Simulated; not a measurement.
Two G0W0 runs on BAs (honeycomb bilayer).

The cell holds 4 atoms: 2 B and 2 As. Cell: a = 3.372 Å, b = 3.372 Å, c = 30.500 Å, α = 90.0°, β = 90.0°, γ = 120.0°. Regions: layer 1 (BAs-hc), 2 atoms (1 B and 1 As); layer 2 (BAs-hc), 2 atoms (1 B and 1 As). Vacuum lies along c.

```xyz
4
Lattice="3.3724 0.0000 0.0000 -1.6862 2.9206 0.0000 0.0000 0.0000 30.5000" Properties=species:S:1:pos:R:3
B     0.0000    1.9471   13.4260
As    1.6862    0.9735   13.4280
B     0.0000    1.9471   17.0740
As    0.0000    0.0000   17.0720
```

The structure was relaxed with PBE-D3(BJ). The runs that relaxed it are not among those shown.

The first (start PBE, 6×6×1 mesh, 443 empty bands, screening to 75 eV, PAW set soft_1 files; 4 threads of Arm Neoverse V1, shared host) gave, on its mesh: starting gap 0.27 eV, G0W0 gap 0.42 eV, mean of 1 + 4πα/V (set by the cell height) 110.09, 2.4 min.

The second gave: starting gap 0.27 eV, G0W0 gap 0.40 eV, mean of 1 + 4πα/V (set by the cell height) 110.46, 32 s.

Q: What was changed in the input? Choose among start, files, mesh, bands and cutoff, frequency model or another key.

Changed: empty bands from 443 to 179 and screening cutoff (eV) from 75.0 to 41. The starting gap stayed, which rules out the functional and points to the GW step. Other changes could give like numbers; this is the one that was made.

Limits: not at the basis limit; coarse mesh for a sheet; no spin-orbit coupling.

[Paths, hosts, dates, memory and timing lines, banners, echoed tables and standing remarks are left out of the program output.]

[Logs are printed without paths, hosts, clocks, repeated set-up lines and the standing remarks that a program may print on its own settings, such as how far it seeks lower states.]

[Runs of the session that timed out or met a known fault of the program may be left out.]

[Cells called generated may have been cut or substituted from an entry of the Crystallography Open Database or the Materials Project.]

[Hosts, paths, dates, database ids (printed as entryN), source tags and the programs' standing remarks are cut or masked in the printed files.]
